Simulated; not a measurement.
## PtC (model cell, started as layered BN type), mode at q = (0.333, 0.333, 0) of 130.6i cm⁻¹, pattern of space group no. 176: energy from the parent against largest atomic shift, fitted and tested on a withheld row

System: PtC (model cell, started as layered BN type), mode at q = (0.333, 0.333, 0) of 130.6i cm⁻¹, pattern of space group no. 176, 6 Pt and 6 C in the cell. Cell as run: a = 5.802, b = 5.802, c = 8.825 Å, angles 90.0, 90.0, 60.0°, 12 atoms. From the study “PtC (model cell, started as layered BN type): a soft mode frozen in”.

Method: DFT PBE, scalar-relativistic, plane waves, PAW. Settings shared by all rows: cutoff 420 eV, Methfessel-Paxton occupations, smearing width 0.2 eV. Each path keeps the symmetry of its pattern, so a lower phase may lie along a pattern not tried. Spin-orbit coupling is left out, which can matter for the heavy elements here. The starting cell was built on a prototype and not taken from a measurement, so the phase need not exist.

The table, with one value held back:

```
largest atomic shift (Å)  energy from the parent (meV/atom)
                       0                                0.0
                    0.04                               -2.5
                    0.08                              -11.4
                    0.14                                  ?
                    0.22                              -63.1
                    0.32                              -46.8
                    0.45                               84.0
```

What energy from the parent should the row at largest atomic shift = 0.14 Å hold? Fit a suitable law to the other rows.

**Law.** Measured from the parent, where it is zero, the energy is expanded in even powers of the amplitude, as for a mode whose two signs are alike. In symbols, E = c2 u² + c4 u⁴ + c6 u⁶, with energy from the parent in meV/atom.

**Fit.** Least squares on 5 rows gives c2 = -2246.19, c4 = 21858.9 and c6 = -43050.1.

```
largest atomic shift (Å)  computed     fit  computed − fit
                    0.04      -2.5   -3.54            1.04
                    0.08     -11.4  -13.49            2.09
                    0.22     -63.1  -62.39           -0.71
                    0.32     -46.8  -47.03            0.23
                    0.45      84.0   84.02           -0.02
```

The quadratic term is negative, so the parent is unstable along this mode; the fit's minimum lies at u = 0.251 Å, 65.5 meV/atom down.

**Prediction.** At largest atomic shift = 0.14 Å the law predicts -35.95 meV/atom. The computed value is -35.4 meV/atom, 0.55 above the prediction (1.5 % of it). The row lies between fitted rows, so this is an interpolation. The miss is smaller than the rms residual of the fit, 1.10.

Wall times in the study that this comes from, which may hold more runs than are used here (PBE, PtC, cutoff 420 eV), all on 4 threads of Intel Xeon Platinum 8259CL at 2.50GHz (Skylake/Cascade Lake), shared host:

| run | atoms | k-mesh | q-mesh | runs | wall time |
| --- | --- | --- | --- | --- | --- |
| SCF | 4 | 6×6×4 | – | 1 | 0.87 s |
| cell relaxation | 4 | 6×6×4 | – | 1 | 3.3 s |
| cell relaxation | 4 | 15×15×8 | – | 1 | 2.4 min |
| SCF | 4 | 15×15×8 | – | 1 | 9.4 s |
| cell relaxation | 4 | 15×15×6 | – | 2 | 8.7 to 53 s each |
| DFPT phonons | 4 | 15×15×6 | – | 1 | 90 s |
| DFPT phonons | 4 | 15×15×6 | 3×3×1 | 1 | 6.2 min |
| SCF | 12 | 9×9×4 | – | 14 | 10 to 23 s each |
| cell relaxation | 12 | 9×9×4 | – | 1 | 3.7 min |

[Logs are printed without paths, hosts, clocks, repeated set-up lines and the standing remarks that a program may print on its own settings, such as how far it seeks lower states.]

[Hosts, paths, dates, database ids (printed as entryN), source tags and the programs' standing remarks are cut or masked in the printed files.]
